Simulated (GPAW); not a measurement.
Entries from a set of simulations; values are calculated unless marked as measured.

A 8-layer slab of Nb(100): work function by functional and basis. The cell holds 8 atoms: 8 Nb. Cell: a = 3.300 Å, b = 3.300 Å, c = 25.550 Å, α = 90.0°, β = 90.0°, γ = 90.0°. Vacuum lies along c. The calculation used GPAW, PAW setups; slab in vacuum (and 2 further levels or steps) in GPAW 26.7.0, with mode pw, cutoff 400 eV, PBE, k mesh (10, 10), fermi-dirac smearing, smearing width 0.1 eV, nbands 160, dipole on, probe 4.8 Å in one of its runs. The work function, upper and lower face is 3.615 and 3.740 eV and the dipole along the normal is 0.00751 e Å. It took 10 runs, 3.4 h in all on 1 thread of Arm Neoverse V2, shared host (the runs of this entry). With plane waves and PBE the work function is 3.62 eV on the upper face and 3.74 eV on the lower. The two faces differ by 0.13 eV, the step that the slab's dipole makes (e p/(ε0 A) gives 0.12 eV), so the dipole layer is needed. The lowest atoms were held at bulk positions, which alone makes the faces unlike. The in-plane lattice was kept as typed, which isn't the functional's own and leaves some strain; spin-orbit coupling and temperature are left out.

[Hosts, paths, dates, database ids (printed as entryN), source tags and the programs' standing remarks are cut or masked in the printed files.]
